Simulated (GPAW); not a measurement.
# Ballistic transport through a Na chain with one Ti atom in line, cheap and dear, part 2 of 2

Aim: T(E), conductance and thermopower of a Na chain with one Ti atom in line, and what cheaper settings cost in accuracy.

GPAW 26.7.0; GPAW LCAO, PAW setups; Landauer transmission from Green's functions with principal layers (ASE), zero bias.

So far, transmission at the Fermi level (one spin): step 2 (GPAW, dzp, PBE, GPAW) 0.933; step 3 (basis szp(dzp), PBE, GPAW) 0.959; step 4 (basis sz(dzp), PBE, GPAW) 0.961; step 5 (LDA) 0.879.

### Step 9. Mixing 0.25

Mixing changes the road to self-consistency, not its end. The mixing history changes the road to self-consistency, not its end.

run.py

```python
import json
import numpy as np
from ase import Atoms
from ase.transport.calculators import TransportCalculator
from gpaw import GPAW, FermiDirac
from gpaw.lcao.tools import get_lcao_hamiltonian
from scipy.linalg import eigh

# The junction with lead layers at both ends, along the third cell vector
device = Atoms(
    ['Na', 'Na', 'Na', 'Na', 'Na', 'Na', 'Ti', 'Na', 'Na', 'Na', 'Na', 'Na', 'Na'],
    positions=[
        [4.50000, 4.50000, 1.65000],
        [4.50000, 4.50000, 4.95000],
        [4.50000, 4.50000, 8.25000],
        [4.50000, 4.50000, 11.55000],
        [4.50000, 4.50000, 14.85000],
        [4.50000, 4.50000, 18.15000],
        [4.50000, 4.50000, 20.89510],
        [4.50000, 4.50000, 23.64020],
        [4.50000, 4.50000, 26.94020],
        [4.50000, 4.50000, 30.24020],
        [4.50000, 4.50000, 33.54020],
        [4.50000, 4.50000, 36.84020],
        [4.50000, 4.50000, 40.14020]],
    cell=[[9.0, 0.0, 0.0], [0.0, 9.0, 0.0], [0.0, 0.0, 41.7902]],
    pbc=True)

# One principal layer of the lead: the first 4 atoms of the device
lead = Atoms(
    ['Na', 'Na', 'Na', 'Na'],
    positions=[
        [4.50000, 4.50000, 1.65000],
        [4.50000, 4.50000, 4.95000],
        [4.50000, 4.50000, 8.25000],
        [4.50000, 4.50000, 11.55000]],
    cell=[[9.0, 0.0, 0.0], [0.0, 9.0, 0.0], [0.0, 0.0, 13.2]],
    pbc=True)

settings = dict(mode='lcao', basis='dzp', xc='PBE', h=0.2,
                occupations=FermiDirac(0.1), maxiter=250,
                mixer=dict(beta=0.25, nmaxold=12, weight=100.0),
                convergence=dict(density=0.0001))
energies = np.arange(-3, 3 + 1e-9, 0.075)
eta = 0.0001
n1, n2 = 1, 1
# k and -k transmit alike, so half of the mesh across the current serves
mesh = [(i, j) for i in range(n1) for j in range(n2) if (i, j) <= (-i % n1, -j % n2)]
weights = np.array([1 if (i, j) == (-i % n1, -j % n2) else 2 for i, j in mesh]) / (n1 * n2)

# [... helper functions left out ...]
fermi_lead = ground_state(lead, (1, 1, 9), 'lead.txt')
fermi_device = ground_state(device, (1, 1, 2), 'device.txt')
# [... loop over the mesh left out, but for ...]
        # Shift the lead onto the potential of the device's first layer
        shift = ((H[:, 0, 0] - H0[:, 0, 0]) / S0[0, 0]).real.mean()
# [...]
kT = 8.617333e-5 * 200
bias = [0.1, 0.2, 0.5, 1.0, 1.5, 2.0]
# [... integrals and printing left out ...]
```

On the command line:

```bash
$ OMP_NUM_THREADS=1 OPENBLAS_NUM_THREADS=1 python run.py
```

The log of the run:

```text
basis functions: device 233, principal layer 68
Fermi level: lead -2.4844 eV, device -2.4088 eV; lead shifted by -0.0008 eV
largest coupling past the next layer 4.16e-12 eV, largest misfit of the first layer 0.013 eV
  E-E_F (eV)   T (one spin)  [channel counts left out]
    -3.000    1.8110e-10
    -2.925    1.8080e-10
    -2.850    1.8044e-10
    -2.775    1.8001e-10
    -2.700    1.7951e-10
    -2.625    1.7890e-10
    -2.550    1.7815e-10
    -2.475    1.7723e-10
    -2.400    1.7604e-10
    -2.325    1.7447e-10
    -2.250    1.7229e-10
    -2.175    1.6905e-10
    -2.100    1.6374e-10
    -2.025    1.5346e-10
    -1.950    1.2598e-10
    -1.875    2.3373e-07
[...]
2.475    8.4484e-01
     2.550    8.9401e-01
     2.625    9.3995e-01
     2.700    9.8406e-01
     2.775    1.0277e+00
     2.850    1.0720e+00
     2.925    1.1173e+00
     3.000    1.1637e+00
conductance at 200 K: 0.92469 G0 a cell; thermopower 2.712 uV/K
current from the zero-bias T(E) at 0.1 V: 7.1223 uA
current from the zero-bias T(E) at 0.2 V: 13.883 uA
current from the zero-bias T(E) at 0.5 V: 32.069 uA
current from the zero-bias T(E) at 1.0 V: 67.089 uA
current from the zero-bias T(E) at 1.5 V: 98.689 uA
current from the zero-bias T(E) at 2.0 V: 120.28 uA
```

Run time: 98 s. Hardware: 1 thread of Arm Neoverse V2, shared host; peak memory 1.6 GiB.

Numbers from this step:

* conductance: 0.9247 G₀
* thermopower: 2.712 μV/K
* largest coupling past the next principal layer: 4.16e-12 eV
* largest misfit of the first principal layer: 0.01254 eV
* shift that aligns the lead: -8.39e-4 eV
* transmission at the Fermi level (one spin): 0.9326

One spin. Table of transmission, zone mean by energy, zero at the Fermi level:

```tsv
energy (eV)	transmission, zone mean
-3.00	1.8e-10
-2.85	1.8e-10
-2.70	1.8e-10
-2.55	1.8e-10
-2.33	1.7e-10
-2.17	1.7e-10
-2.02	1.5e-10
-1.88	2.3e-7
-1.73	2.3e-10
-1.57	2.1e-10
-1.35	2.1e-10
-1.20	2.1e-10
-1.05	2.2e-10
-0.90	7.0e-11
-0.75	0.460
-0.60	0.702
-0.38	0.869
-0.23	0.921
-0.07	0.940
0.00	0.933
0.07	0.885
0.23	0.735
0.38	0.973
0.60	0.981
0.75	0.979
0.90	0.976
1.05	0.974
1.20	0.974
1.35	0.975
1.57	0.981
1.73	0.987
1.88	1.22
2.02	1.45
2.10	1.51
2.17	0.611
2.33	0.735
2.55	0.894
2.70	0.984
2.85	1.07
3.00	1.16
```

Not self-consistent under bias; the bias window is split evenly. Current through one cell, from the zero-bias transmission against bias:

```tsv
bias (V)	current through one cell, from the zero-bias transmission (μA)
0.100	7.12
0.200	13.9
0.500	32.1
1.000	67.1
1.500	98.7
2.000	120
```

The transmission of the three most open eigenchannels by energy, zero at the Fermi level:

```tsv
energy (eV)	channel 1	channel 2	channel 3
-0.9750	1.9e-10	0	0
-0.7500	0.460	0	0
-0.5250	0.775	1.1e-10	4.4e-12
-0.2250	0.921	1.3e-10	5.8e-12
0.0000	0.933	1.2e-10	9.7e-12
0.2250	0.735	1.5e-10	5.6e-12
0.5250	0.982	1.2e-10	1.7e-12
0.7500	0.979	1.1e-10	2.5e-12
0.9750	0.975	1.0e-10	3.0e-12
1.2750	0.974	8.6e-11	3.6e-12
1.5000	0.978	7.5e-11	4.1e-12
1.7250	0.987	6.3e-11	2.9e-11
2.0250	0.997	0.229	0.229
2.2500	0.337	0.337	2.8e-8
2.4750	0.422	0.422	2.3e-10
2.7750	0.514	0.514	1.1e-10
3.0000	0.582	0.582	3.2e-9
```

The conductance equals that of the dzp run to 0.2 %.

### Step 10. Results

```json
{
 "conductance": "0.925 G₀",
 "transmission at the Fermi level, mean of the spins": "0.933",
 "thermopower": "2.72 μV/K"
}
```

In the dzp basis the junction conducts 0.925 G₀ at 200 K, with T = 0.933 a spin at the Fermi level; the sz basis reaches that conductance within 10 %. At the Fermi level one eigenchannel carries the current (0.93). Measured against the first run (dzp), the nearest curve is that of dzp-LDA (r.m.s. 0.11) and the farthest that of sz (0.17). Over the compared runs wall time goes from 54 s (sz) to 98 s (dzp), on a shared host. The geometry was built from estimated bond lengths and not relaxed, so the numbers describe this model structure. The run had no spin polarisation, so a magnetic state, which chains and small molecules with open shells often have, wasn't tested. An evenly spaced straight chain is an idealisation: free chains tend to dimerise, zigzag or, where a band edge lies near the Fermi level, turn magnetic. The currents use the zero-bias T(E) throughout, which holds only while the bias is small against the distance to the nearest feature. The energy step is wider than the thermal energy, so the conductance and thermopower rest on interpolation of T(E).

[Logs are printed without paths, hosts, clocks, repeated set-up lines and the standing remarks that a program may print on its own settings, such as how far it seeks lower states.]

[Hosts, paths, dates, database ids (printed as entryN), source tags and the programs' standing remarks are cut or masked in the printed files.]
